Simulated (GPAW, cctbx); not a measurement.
# By hand: from a DFT structure factor to an extinction distance in YTe

YTe, Fm-3m (no. 225), a = 6.1609 Å, b = 6.1609 Å, c = 6.1609 Å, α = 90.00°, β = 90.00°, γ = 90.00°.

| atom | mult. | x | y | z |
| --- | --- | --- | --- | --- |
| Te1 | 4 | 1/2 | 0 | 0 |
| Y1 | 4 | 0 | 0 | 0 |

The structure was built from the rock-salt structure type, with a starting volume within about 10 % of a database entry's, and then relaxed; it need not be the stable form.

A DFT run (GPAW, PBE, 450 eV, 7×7×7 k-points, Fermi–Dirac width 0.1 eV) gives the static X-ray structure factor of 111 as 48.900 e for the conventional cell; superposed free atoms give 48.581 e. **Problem.** Find the Fourier component V of the crystal potential and the two-beam extinction distance at 300 kV in both cases, then the holographic phase shift per nanometre.

## Step 1: Geometry

The cell volume is Ω = 233.85 Å³ and d(111) = 3.5570 Å, so g = 1/d = 0.2811 Å⁻¹.

## Step 2: The nuclei

Electrons feel nuclei as well as electrons, so the nuclear charges are summed with the same phases.

Phase sums Σ exp(2πi h·x), turned so that the total is real and positive: Te +4.000, Y -4.000. Then F_Z = 52 × (+4.000) + 39 × (-4.000) = 52.00 e. The electron term has the same sign for this reflection.

## Step 3: Mott–Bethe

Poisson's equation, term by term, gives V = (e/4πε₀)(F_Z − F)/(πΩg²), with e/4πε₀ = 14.3996 V Å.

The prefactor is 14.3996 × 3.5570²/(π × 233.85) = 0.24799 V per electron. Free atoms: (52.00 − 48.581) × 0.24799 = 0.848 V. Crystal: (52.00 − 48.900) × 0.24799 = 0.769 V. F changes by +0.66 % and V by -9.3 %: the same 0.32 e is measured against F_Z − F = 3.4 e in place of F = 48.6 e.

## Step 4: Extinction distance

In the two-beam case ξ = 1/(λU) with U = 2γm₀eV/h², that is ξ = 150.41 V Å²/(γλV).

At 300 kV, λ = 0.01969 Å and γ = 1.5871. Free atoms: ξ = 5678 Å. Crystal: ξ = 6262 Å. The thickness fringes go as sin²(πt/ξ), so the two patterns slip by a quarter of a period when t|1/ξ₁ − 1/ξ₀| = 1/4, at t ≈ 1521 nm, thicker than usual samples. Thermal motion, absorption and many-beam coupling, left out here, change a real pattern.

## Step 5: Phase shift

A slab run (normal [001], unrelaxed) gives a mean inner potential of 16.55 V; free atoms give 18.88 V. The phase shift is φ = C_E V₀ t, with C_E = (2π/λE)(E + m₀c²)/(E + 2m₀c²).

C_E = 6.526 × 10⁻³ rad/(V nm). The shift is 0.1080 rad/nm in the crystal and 0.1232 rad/nm for free atoms. A sample 50 nm thick gives φ = 5.40 rad; read with the free-atom value it would seem 43.8 nm thick.

## Step 6: Answer

V(111) is 0.77 V against 0.85 V, and ξ is 6262 against 5678 Å. The phase shift is 0.108 rad/nm, and free atoms would misjudge a thickness by -12 %. Limits: static atoms, two beams.

Measured cost of this study's runs, whether or not they are used above (YTe), on shared hosts:

| program | run | level | atoms | k-mesh | cutoff | hardware | wall time |
| --- | --- | --- | --- | --- | --- | --- | --- |
| GPAW | relaxation | PBE | 2 | 5×5×5 | 570 eV | 4 MPI ranks of Arm Neoverse V2 | 8.1 s |
| GPAW | SCF and density | PBE | 2 | 7×7×7 | 450 eV | 4 MPI ranks of Arm Neoverse V2 | 5.8 s |
| cctbx | structure factors | – | – | – | – | 1 thread of Arm Neoverse V2 | 0.27 s |
| GPAW | slab of the crystal | PBE | – | 3×3×1 | 450 eV | 4 MPI ranks of Arm Neoverse V2 | 48 s |

Each time is that of one step. Some steps read the files of earlier runs, which need not all be listed here.
